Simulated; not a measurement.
Entries from a set of simulations; values are calculated unless marked as measured.

```xyz
8
Lattice="-3.487 3.487 4.224 3.487 -3.487 4.224 3.487 3.487 -4.224" Properties=species:S:1:pos:R:3 pbc="T T T" subject="SrTiP2, from a guessed structure to a relaxed one" method="DFT, r2SCAN, plane-wave PAW, files of the set soft_1, scalar-relativistic, no spin, cell and ions relaxed at zero pressure; PAW set soft_1 (and 1 further level or step)" program="unnamed code" settings_of_one_run="cutoff 500 eV, 6×6×6 k-mesh, Fermi-Dirac occupations, smearing width 0.05 eV, PAW set soft 1" cost="2 runs, 3.5 min in all on 4 threads of Arm Neoverse V1, shared host (the runs of this entry)" notes="The runs have no spin, and magnetism wasn’t tested." space_group_relaxed="I-42d" conventional_cell="a = 6.974, b = 6.974, c = 8.448 Å; α = 90.0°, β = 90.0°, γ = 90.0°" volume_per_atom="25.68 Å³ (guess 29.01)"
Sr    0.000    3.487    2.112
Sr    0.000    0.000    0.000
Ti    3.487    0.000    2.112
Ti    0.000    0.000    4.224
P     1.744   -1.219    3.168
P     1.744    4.706   -1.056
P     1.219    1.744    5.280
P     2.268    1.744    1.056
```

[Logs are printed without paths, hosts, clocks, repeated set-up lines and the standing remarks that a program may print on its own settings, such as how far it seeks lower states.]

[Hosts, paths, dates, database ids (printed as entryN), source tags and the programs' standing remarks are cut or masked in the printed files.]
